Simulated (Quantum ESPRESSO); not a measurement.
# MgCdS2 (invented, alpha-NaFeO2 type): band edges, effective masses and transport, part 4 of 6

How do electrons and holes move in MgCdS2 (invented, alpha-NaFeO2 type)? Find the band edges, their curvature and the transport coefficients against doping.

Quantum ESPRESSO 7.5; DFT PBEsol, scalar-relativistic, plane waves, GBRV ultrasoft pseudopotentials.

So far, gap on the ground-state mesh (eV): step 2 (a first look on a coarse mesh) 1.30; step 3 (relaxation) 1.46. The relaxed cell has a = 3.752, c = 18.342 Å (conventional setting).

## 5. Band mesh and path

Transport needs the bands over the whole zone. They are solved at fixed density on 12×12×12 points, with empty bands.

Contents of nscf.in:

```
 &control
  verbosity = 'high'
    calculation='nscf',
    prefix='x',
    outdir='./tmp',
    pseudo_dir='./pseudo',
 /
 &system
  nbnd = 27
    ibrav=0,
    nat=4,
    ntyp=3,
    ecutwfc=45.0,
    ecutrho=270.0,
    occupations='fixed',
 /
 &electrons
  diago_full_acc = .true.
  diago_thr_init = 1.0d-9
    conv_thr=1.0d-12,
    mixing_beta=0.7,
    electron_maxstep=100,
 /
ATOMIC_SPECIES
 Mg     24.3050  Mg.upf
 Cd    112.4140  Cd.upf
 S      32.0600  S.upf
CELL_PARAMETERS angstrom
     1.876186251    1.083216637    6.113877733
    -1.876186251    1.083216637    6.113877733
     0.000000000   -2.166433274    6.113877733
ATOMIC_POSITIONS crystal
 Mg     0.000000000   0.000000000   0.000000000
 Cd     0.500000000   0.500000000   0.500000000
 S      0.253775025   0.253775025   0.253775025
 S      0.746224975   0.746224975   0.746224975
K_POINTS automatic
 12 12 12 0 0 0
```

On the command line:

```bash
$ OMP_NUM_THREADS=1 mpirun -n 4 pw.x -nk 4 -in nscf.in > nscf.out
```

What it wrote:

```text
[banner, memory and clock lines left out]
Program PWSCF v.7.5

     Atomic positions and unit cell read from directory:
     ./tmp/x.save/

     Message from routine setup:
     using ibrav=0 with symmetry is DISCOURAGED, use correct ibrav instead

     G-vector sticks info

     bravais-lattice index     =            0
     lattice parameter (alat)  =      12.2575  a.u.
     unit-cell volume          =     503.1018 (a.u.)^3
     number of atoms/cell      =            4
     number of atomic types    =            3
     number of electrons       =        34.00
     number of Kohn-Sham states=           27
     kinetic-energy cutoff     =      45.0000  Ry
     charge density cutoff     =     270.0000  Ry
     Exchange-correlation= SLA  PW   PSX  PSC
                           (   1   4  10   8   0   0   0)

     celldm(1)=  12.257454  celldm(2)=   0.000000  celldm(3)=   0.000000
     celldm(4)=   0.000000  celldm(5)=   0.000000  celldm(6)=   0.000000

     crystal axes: (cart. coord. in units of alat)
               a(1) = (   0.289251   0.166999   0.942574 )
               a(2) = (  -0.289251   0.166999   0.942574 )
               a(3) = (   0.000000  -0.333998   0.942574 )

     reciprocal axes: (cart. coord. in units 2 pi/alat)
               b(1) = (  1.728604  0.998010  0.353642 )
               b(2) = ( -1.728604  0.998010  0.353642 )
               b(3) = (  0.000000 -1.996020  0.353642 )

     PseudoPot. # 1 for Mg read from file:
     ./pseudo/Mg.upf
     Pseudo is Ultrasoft, Zval = 10.0
     Using radial grid of  821 points,  7 beta functions with:
                l(1) =   0
                l(2) =   0
                l(3) =   0
                l(4) =   1
                l(5) =   1
                l(6) =   2
                l(7) =   2
     Q(r) pseudized with  8 coefficients,  rinner =    1.200   1.200   1.200
                                                       1.200   1.200

     PseudoPot. # 2 for Cd read from file:
     ./pseudo/Cd.upf
     Pseudo is Ultrasoft + core correction, Zval = 12.0
     Using radial grid of  889 points,  6 beta functions with:
                l(1) =   0
                l(2) =   0
                l(3) =   1
                l(4) =   1
                l(5) =   2
                l(6) =   2
     Q(r) pseudized with  6 coefficients,  rinner =    1.000   1.000   1.000
                                                       1.000   1.000

     PseudoPot. # 3 for S  read from file:
     ./pseudo/S.upf
     Pseudo is Ultrasoft + core correction, Zval =  6.0
     Using radial grid of  907 points,  6 beta functions with:
                l(1) =   0
                l(2) =   0
                l(3) =   1
                l(4) =   1
                l(5) =   2
                l(6) =   2
     Q(r) pseudized with  8 coefficients,  rinner =    1.300   1.300   1.300
                                                       1.300   1.300

     atomic species   valence    mass     pseudopotential
     Mg               10.00    24.30500     Mg( 1.00)
     Cd               12.00   112.41400     Cd( 1.00)
     S                 6.00    32.06000     S ( 1.00)

     12 Sym. Ops., with inversion, found

   Cartesian axes

     site n.     atom                  positions (alat units)
         1        Mg     tau(   1) = (   0.0000000   0.0000000   0.0000000  )
         2        Cd     tau(   2) = (   0.0000000   0.0000000   1.4138607  )
         3        S      tau(   3) = (   0.0000000  -0.0000000   0.7176050  )
         4        S      tau(   4) = (  -0.0000000  -0.0000000   2.1101163  )

   Crystallographic axes

     site n.     atom                  positions (cryst. coord.)
         1        Mg     tau(   1) = (  0.0000000  0.0000000  0.0000000  )
         2        Cd     tau(   2) = (  0.5000000  0.5000000  0.5000000  )
         3        S      tau(   3) = (  0.2537750  0.2537750  0.2537750  )
         4        S      tau(   4) = (  0.7462250  0.7462250  0.7462250  )

     number of k points=   189
                       cart. coord. in units 2pi/alat
        k(    1) = (   0.0000000   0.0000000   0.0000000), wk =   0.0011574
        k(    2) = (   0.0000000  -0.1663350   0.0294701), wk =   0.0069444
        k(    3) = (   0.0000000  -0.3326700   0.0589403), wk =   0.0069444
        k(    4) = (   0.0000000  -0.4990049   0.0884104), wk =   0.0069444
        k(    5) = (   0.0000000  -0.6653399   0.1178805), wk =   0.0069444
        k(    6) = (   0.0000000  -0.8316749   0.1473507), wk =   0.0069444
        [...]

                       cryst. coord.
        k(    1) = (   0.0000000   0.0000000   0.0000000), wk =   0.0011574
        k(    2) = (  -0.0000000  -0.0000000   0.0833333), wk =   0.0069444
        k(    3) = (  -0.0000000  -0.0000000   0.1666667), wk =   0.0069444
        k(    4) = (  -0.0000000  -0.0000000   0.2500000), wk =   0.0069444
        k(    5) = (  -0.0000000  -0.0000000   0.3333333), wk =   0.0069444
        k(    6) = (   0.0000000   0.0000000   0.4166667), wk =   0.0069444
        [...]

     Dense  grid:    37681 G-vectors     FFT dimensions: (  72,  72,  72)

     Smooth grid:    20449 G-vectors     FFT dimensions: (  54,  54,  54)

     Dynamical RAM for                 wfc:       1.06 MB

     Dynamical RAM for     wfc (w. buffer):       1.06 MB

     Dynamical RAM for           str. fact:       1.72 MB

     Dynamical RAM for           local pot:       0.00 MB

     Dynamical RAM for          nlocal pot:       2.86 MB

     Dynamical RAM for                qrad:       5.28 MB

     Dynamical RAM for          rho,v,vnew:      10.27 MB

     Dynamical RAM for           G-vectors:       2.31 MB

     Dynamical RAM for          h,s,v(r/c):       0.13 MB

     Dynamical RAM for          <psi|beta>:       0.03 MB

     Dynamical RAM for                 psi:       2.11 MB

     Dynamical RAM for                hpsi:       2.11 MB

     Dynamical RAM for                spsi:       2.11 MB

     Dynamical RAM for      wfcinit/wfcrot:       2.13 MB

     Dynamical RAM for           addusdens:      30.18 MB

     The potential is recalculated from file :
     ./tmp/x.save/charge-density

     negative rho (up, down):  2.171E-02 0.000E+00
     Starting wfcs are   22 randomized atomic wfcs +    5 random wfcs

     Band Structure Calculation
     Davidson diagonalization with overlap

     Computing kpt #:     1  of    48 on this pool

     Computing kpt #:     2  of    48 on this pool

     Computing kpt #:     3  of    48 on this pool

     Computing kpt #:     4  of    48 on this pool

     Computing kpt #:     5  of    48 on this pool

     Computing kpt #:     6  of    48 on this pool

     Computing kpt #:     7  of    48 on this pool

     Computing kpt #:     8  of    48 on this pool

     Computing kpt #:     9  of    48 on this pool

     Computing kpt #:    10  of    48 on this pool

     Computing kpt #:    11  of    48 on this pool

     Computing kpt #:    12  of    48 on this pool

     Computing kpt #:    13  of    48 on this pool

     Computing kpt #:    14  of    48 on this pool

     Computing kpt #:    15  of    48 on this pool

     Computing kpt #:    16  of    48 on this pool

[...]
Computing kpt #:    41  of    48 on this pool

     Computing kpt #:    42  of    48 on this pool

     Computing kpt #:    43  of    48 on this pool

     Computing kpt #:    44  of    48 on this pool

     Computing kpt #:    45  of    48 on this pool

     Computing kpt #:    46  of    48 on this pool

     Computing kpt #:    47  of    48 on this pool

     Computing kpt #:    48  of    48 on this pool

     ethr =  1.00E-09,  avg # of iterations = 47.4

     End of band structure calculation

          k = 0.0000 0.0000 0.0000 (  2503 PWs)   bands (ev):

   -67.0856 -34.0484 -34.0405 -34.0405  -5.4205  -4.1067  -0.2048  -0.1908
    -0.1908   0.1069   0.1069   2.4593   7.0353   7.0353   7.0466   7.1146
     7.1146   9.6220  11.2912  13.7063  13.7063  15.3626  15.8168  15.8168
    16.7671  18.7005  18.7005

          k = 0.0000-0.1663 0.0295 (  2557 PWs)   bands (ev):

   -67.0856 -34.0484 -34.0408 -34.0406  -5.3590  -4.0991  -0.1917  -0.1770
    -0.1616   0.1034   0.1061   2.5265   6.5069   6.6471   6.9714   7.0406
     7.1628  10.1018  11.6709  13.2791  13.9035  15.4492  15.7408  15.9068
    16.7801  17.4361  18.4512

          k = 0.0000-0.3327 0.0589 (  2570 PWs)   bands (ev):

   -67.0855 -34.0483 -34.0415 -34.0408  -5.1830  -4.0767  -0.1766  -0.1456
    -0.0713   0.0989   0.1115   2.7339   5.5978   5.7995   6.7696   6.8853
     7.0982  10.9114  12.0769  13.1856  14.4288  14.8488  15.5716  16.0813
    16.5033  16.5919  18.3047

          k = 0.0000-0.4990 0.0884 (  2572 PWs)   bands (ev):

   -67.0855 -34.0481 -34.0425 -34.0411  -4.9200  -4.0418  -0.1640  -0.1220
     0.0107   0.1285   0.1414   3.0796   4.6970   4.9039   6.4905   6.7142
     6.9163  11.0844  12.1520  13.9128  14.4888  14.5586  15.0769  16.1010
    16.1867  16.9693  18.6192

     [... levels at further points cut ...]
          k = 0.0000 0.0000-0.5305 (  2586 PWs)   bands (ev):

   -67.0856 -34.0485 -34.0405 -34.0405  -4.8819  -4.8371  -0.1874  -0.1874
    -0.1160   0.1076   0.1076   4.1771   4.3126   6.6855   6.6855   7.4503
     7.4503  11.5222  11.6036  14.4593  14.6403  14.6403  15.4100  15.4100
    15.5941  17.0341  17.0341

     highest occupied, lowest unoccupied level (ev):     7.4503    8.7708

     XML data file, pseudopotentials, collected wavefunctions
```

It took 2.9 min on 4 MPI ranks of Arm Neoverse V1, shared host; peak memory 0.11 GiB.

Numbers from this step:

* gap on the band mesh: 1.321 eV

## 6. Bands along a path

The levels are followed along a path through the zone.

A path through the symmetry points, for the eye.

bands.in, as its differences from nscf.in of step 5:

```diff
@@ -2,3 +2,3 @@
   verbosity = 'high'
-    calculation='nscf',
+    calculation='bands',
     prefix='x',
@@ -36,3 +36,12 @@
  S      0.746224975   0.746224975   0.746224975
-K_POINTS automatic
- 12 12 12 0 0 0
+K_POINTS crystal
+ 59
+   0.000000000  0.000000000  0.000000000 1
+   0.062500000  0.062500000  0.062500000 1
+   0.125000000  0.125000000  0.125000000 1
+   0.187500000  0.187500000  0.187500000 1
+   0.250000000  0.250000000  0.250000000 1
+   0.312500000  0.312500000  0.312500000 1
+   0.375000000  0.375000000  0.375000000 1
+   0.437500000  0.437500000  0.437500000 1
+      [... 51 more points cut here ...]
```

On the command line:

```bash
$ OMP_NUM_THREADS=1 mpirun -n 4 pw.x -nk 4 -in bands.in > bands.out
```

What it wrote:

```text
[banner, memory and clock lines left out]
Program PWSCF v.7.5

     Atomic positions and unit cell read from directory:
     ./tmp/x.save/

     Message from routine setup:
     using ibrav=0 with symmetry is DISCOURAGED, use correct ibrav instead

     G-vector sticks info

     bravais-lattice index     =            0
     lattice parameter (alat)  =      12.2575  a.u.
     unit-cell volume          =     503.1018 (a.u.)^3
     number of atoms/cell      =            4
     number of atomic types    =            3
     number of electrons       =        34.00
     number of Kohn-Sham states=           27
     kinetic-energy cutoff     =      45.0000  Ry
     charge density cutoff     =     270.0000  Ry
     Exchange-correlation= SLA  PW   PSX  PSC
                           (   1   4  10   8   0   0   0)

     celldm(1)=  12.257454  celldm(2)=   0.000000  celldm(3)=   0.000000
     celldm(4)=   0.000000  celldm(5)=   0.000000  celldm(6)=   0.000000

     crystal axes: (cart. coord. in units of alat)
               a(1) = (   0.289251   0.166999   0.942574 )
               a(2) = (  -0.289251   0.166999   0.942574 )
               a(3) = (   0.000000  -0.333998   0.942574 )

     reciprocal axes: (cart. coord. in units 2 pi/alat)
               b(1) = (  1.728604  0.998010  0.353642 )
               b(2) = ( -1.728604  0.998010  0.353642 )
               b(3) = (  0.000000 -1.996020  0.353642 )

     PseudoPot. # 1 for Mg read from file:
     ./pseudo/Mg.upf
     Pseudo is Ultrasoft, Zval = 10.0
     Using radial grid of  821 points,  7 beta functions with:
                l(1) =   0
                l(2) =   0
                l(3) =   0
                l(4) =   1
                l(5) =   1
                l(6) =   2
                l(7) =   2
     Q(r) pseudized with  8 coefficients,  rinner =    1.200   1.200   1.200
                                                       1.200   1.200

     PseudoPot. # 2 for Cd read from file:
     ./pseudo/Cd.upf
     Pseudo is Ultrasoft + core correction, Zval = 12.0
     Using radial grid of  889 points,  6 beta functions with:
                l(1) =   0
                l(2) =   0
                l(3) =   1
                l(4) =   1
                l(5) =   2
                l(6) =   2
     Q(r) pseudized with  6 coefficients,  rinner =    1.000   1.000   1.000
                                                       1.000   1.000

     PseudoPot. # 3 for S  read from file:
     ./pseudo/S.upf
     Pseudo is Ultrasoft + core correction, Zval =  6.0
     Using radial grid of  907 points,  6 beta functions with:
                l(1) =   0
                l(2) =   0
                l(3) =   1
                l(4) =   1
                l(5) =   2
                l(6) =   2
     Q(r) pseudized with  8 coefficients,  rinner =    1.300   1.300   1.300
                                                       1.300   1.300

     atomic species   valence    mass     pseudopotential
     Mg               10.00    24.30500     Mg( 1.00)
     Cd               12.00   112.41400     Cd( 1.00)
     S                 6.00    32.06000     S ( 1.00)

     12 Sym. Ops., with inversion, found

   Cartesian axes

     site n.     atom                  positions (alat units)
         1        Mg     tau(   1) = (   0.0000000   0.0000000   0.0000000  )
         2        Cd     tau(   2) = (   0.0000000   0.0000000   1.4138607  )
         3        S      tau(   3) = (   0.0000000  -0.0000000   0.7176050  )
         4        S      tau(   4) = (  -0.0000000  -0.0000000   2.1101163  )

   Crystallographic axes

     site n.     atom                  positions (cryst. coord.)
         1        Mg     tau(   1) = (  0.0000000  0.0000000  0.0000000  )
         2        Cd     tau(   2) = (  0.5000000  0.5000000  0.5000000  )
         3        S      tau(   3) = (  0.2537750  0.2537750  0.2537750  )
         4        S      tau(   4) = (  0.7462250  0.7462250  0.7462250  )

     number of k points=    59
                       cart. coord. in units 2pi/alat
        k(    1) = (   0.0000000   0.0000000   0.0000000), wk =   0.0338983
        k(    2) = (   0.0000000   0.0000000   0.0663078), wk =   0.0338983
        k(    3) = (   0.0000000   0.0000000   0.1326156), wk =   0.0338983
        k(    4) = (   0.0000000  -0.0000000   0.1989234), wk =   0.0338983
        k(    5) = (   0.0000000   0.0000000   0.2652312), wk =   0.0338983
        k(    6) = (  -0.0000000   0.0000000   0.3315390), wk =   0.0338983
        [...]

                       cryst. coord.
        k(    1) = (   0.0000000   0.0000000   0.0000000), wk =   0.0338983
        k(    2) = (   0.0625000   0.0625000   0.0625000), wk =   0.0338983
        k(    3) = (   0.1250000   0.1250000   0.1250000), wk =   0.0338983
        k(    4) = (   0.1875000   0.1875000   0.1875000), wk =   0.0338983
        k(    5) = (   0.2500000   0.2500000   0.2500000), wk =   0.0338983
        k(    6) = (   0.3125000   0.3125000   0.3125000), wk =   0.0338983
        [...]

     Dense  grid:    37681 G-vectors     FFT dimensions: (  72,  72,  72)

     Smooth grid:    20449 G-vectors     FFT dimensions: (  54,  54,  54)

     Dynamical RAM for                 wfc:       1.06 MB

     Dynamical RAM for     wfc (w. buffer):       1.06 MB

     Dynamical RAM for           str. fact:       1.72 MB

     Dynamical RAM for           local pot:       0.00 MB

     Dynamical RAM for          nlocal pot:       2.86 MB

     Dynamical RAM for                qrad:       5.28 MB

     Dynamical RAM for          rho,v,vnew:      10.27 MB

     Dynamical RAM for           G-vectors:       2.31 MB

     Dynamical RAM for          h,s,v(r/c):       0.13 MB

     Dynamical RAM for          <psi|beta>:       0.03 MB

     Dynamical RAM for                 psi:       2.11 MB

     Dynamical RAM for                hpsi:       2.11 MB

     Dynamical RAM for                spsi:       2.11 MB

     Dynamical RAM for      wfcinit/wfcrot:       2.13 MB

     Dynamical RAM for           addusdens:      30.18 MB

     The potential is recalculated from file :
     ./tmp/x.save/charge-density

     negative rho (up, down):  2.171E-02 0.000E+00
     Starting wfcs are   22 randomized atomic wfcs +    5 random wfcs

     Band Structure Calculation
     Davidson diagonalization with overlap

     Computing kpt #:     1  of    15 on this pool

     Computing kpt #:     2  of    15 on this pool

     Computing kpt #:     3  of    15 on this pool

     Computing kpt #:     4  of    15 on this pool

     Computing kpt #:     5  of    15 on this pool

     Computing kpt #:     6  of    15 on this pool

     Computing kpt #:     7  of    15 on this pool

     Computing kpt #:     8  of    15 on this pool

     Computing kpt #:     9  of    15 on this pool

     Computing kpt #:    10  of    15 on this pool

     Computing kpt #:    11  of    15 on this pool

     Computing kpt #:    12  of    15 on this pool

     Computing kpt #:    13  of    15 on this pool

     Computing kpt #:    14  of    15 on this pool

     Computing kpt #:    15  of    15 on this pool

     ethr =  1.00E-09,  avg # of iterations = 46.3

     End of band structure calculation

          k = 0.0000 0.0000 0.0000 (  2503 PWs)   bands (ev):

   -67.0856 -34.0484 -34.0405 -34.0405  -5.4205  -4.1067  -0.2048  -0.1908
    -0.1908   0.1069   0.1069   2.4593   7.0353   7.0353   7.0466   7.1146
     7.1146   9.6220  11.2912  13.7063  13.7063  15.3626  15.8168  15.8168
    16.7671  18.7005  18.7005

          k = 0.0000 0.0000 0.0663 (  2533 PWs)   bands (ev):

   -67.0856 -34.0484 -34.0405 -34.0405  -5.4109  -4.1242  -0.2006  -0.1907
    -0.1907   0.1069   0.1069   2.4909   6.9471   6.9902   6.9902   7.1592
     7.1592   9.7159  11.3028  13.7273  13.7273  15.3233  15.8245  15.8245
    16.7155  18.4956  18.4956

          k = 0.0000 0.0000 0.1326 (  2545 PWs)   bands (ev):

   -67.0856 -34.0484 -34.0405 -34.0405  -5.3821  -4.1752  -0.1903  -0.1903
    -0.1891   0.1070   0.1070   2.5848   6.6854   6.9225   6.9225   7.2254
     7.2254   9.9595  11.3366  13.7896  13.7896  15.2125  15.8443  15.8443
    16.5854  18.1104  18.1104

          k = 0.0000-0.0000 0.1989 (  2560 PWs)   bands (ev):

   -67.0856 -34.0485 -34.0405 -34.0405  -5.3347  -4.2550  -0.1897  -0.1897
    -0.1730   0.1071   0.1071   2.7389   6.3278   6.8571   6.8571   7.2886
     7.2886  10.2825  11.3892  13.8916  13.8916  15.0508  15.8641  15.8641
    16.4139  17.7225  17.7225

     [... levels at further points cut ...]
          k = 0.0000 0.0000 0.0000 (  2503 PWs)   bands (ev):

   -67.0856 -34.0484 -34.0405 -34.0405  -5.4205  -4.1067  -0.2048  -0.1908
    -0.1908   0.1069   0.1069   2.4593   7.0353   7.0353   7.0466   7.1146
     7.1146   9.6220  11.2912  13.7063  13.7063  15.3626  15.8168  15.8168
    16.7671  18.7005  18.7005

     XML data file, pseudopotentials, collected wavefunctions
```

The job ended after 52 s (4 MPI ranks; peak memory 0.11 GiB; 3.5 min of CPU time).

The electronic bands at the labelled points (eV, zero at the Fermi or highest occupied level of the dense run; v1 is the highest filled band, c1 the lowest empty one):

```tsv
point	v4	v3	v2	v1	c1	c2	c3	c4
Γ	-0.41	-0.40	-0.34	-0.34	2.17	3.84	6.26	6.26
halfway	-0.65	-0.65	-0.11	-0.11	3.18	4.00	6.58	6.58
T	-0.77	-0.77	0.00	0.00	4.07	4.15	7.01	7.19
halfway	-1.83	-1.57	-1.07	-0.65	3.54	5.07	6.17	6.44
H2	-2.91	-2.81	-1.26	-1.10	3.08	4.29	6.38	7.05
jump to H0	-2.91	-2.81	-1.26	-1.10	3.08	4.29	6.38	7.05
halfway	-2.90	-2.61	-1.44	-1.39	3.72	5.13	5.96	6.50
L	-2.48	-1.83	-1.48	-1.03	3.08	3.78	6.12	6.80
halfway	-2.55	-0.96	-0.74	-0.53	3.63	4.70	6.46	7.04
Γ	-0.41	-0.40	-0.34	-0.34	2.17	3.84	6.26	6.26
halfway	-2.88	-1.69	-1.40	-0.02	3.95	5.26	6.12	7.01
S0	-3.55	-2.54	-1.42	-1.05	3.07	4.73	5.94	7.13
jump to S2	-3.55	-2.54	-1.42	-1.05	3.07	4.73	5.94	7.13
halfway	-2.77	-1.82	-1.07	-0.48	2.06	4.68	5.39	5.75
F	-2.02	-1.99	-0.25	-0.17	1.32	3.81	5.05	6.25
halfway	-2.28	-1.32	-0.30	-0.22	3.25	4.23	6.37	7.45
Γ	-0.41	-0.40	-0.34	-0.34	2.17	3.84	6.26	6.26
```

The path shows an indirect gap of 1.32 eV (valence top at T, conduction bottom at F). The least direct gap is 1.49 eV.

[end of part 4 of 6]

[Launcher and loader lines and one remark on files are left out of these logs.]

[Logs are printed without paths, hosts, clocks, repeated set-up lines and the standing remarks that a program may print on its own settings, such as how far it seeks lower states.]

[Hosts, paths, dates, database ids (printed as entryN), source tags and the programs' standing remarks are cut or masked in the printed files.]
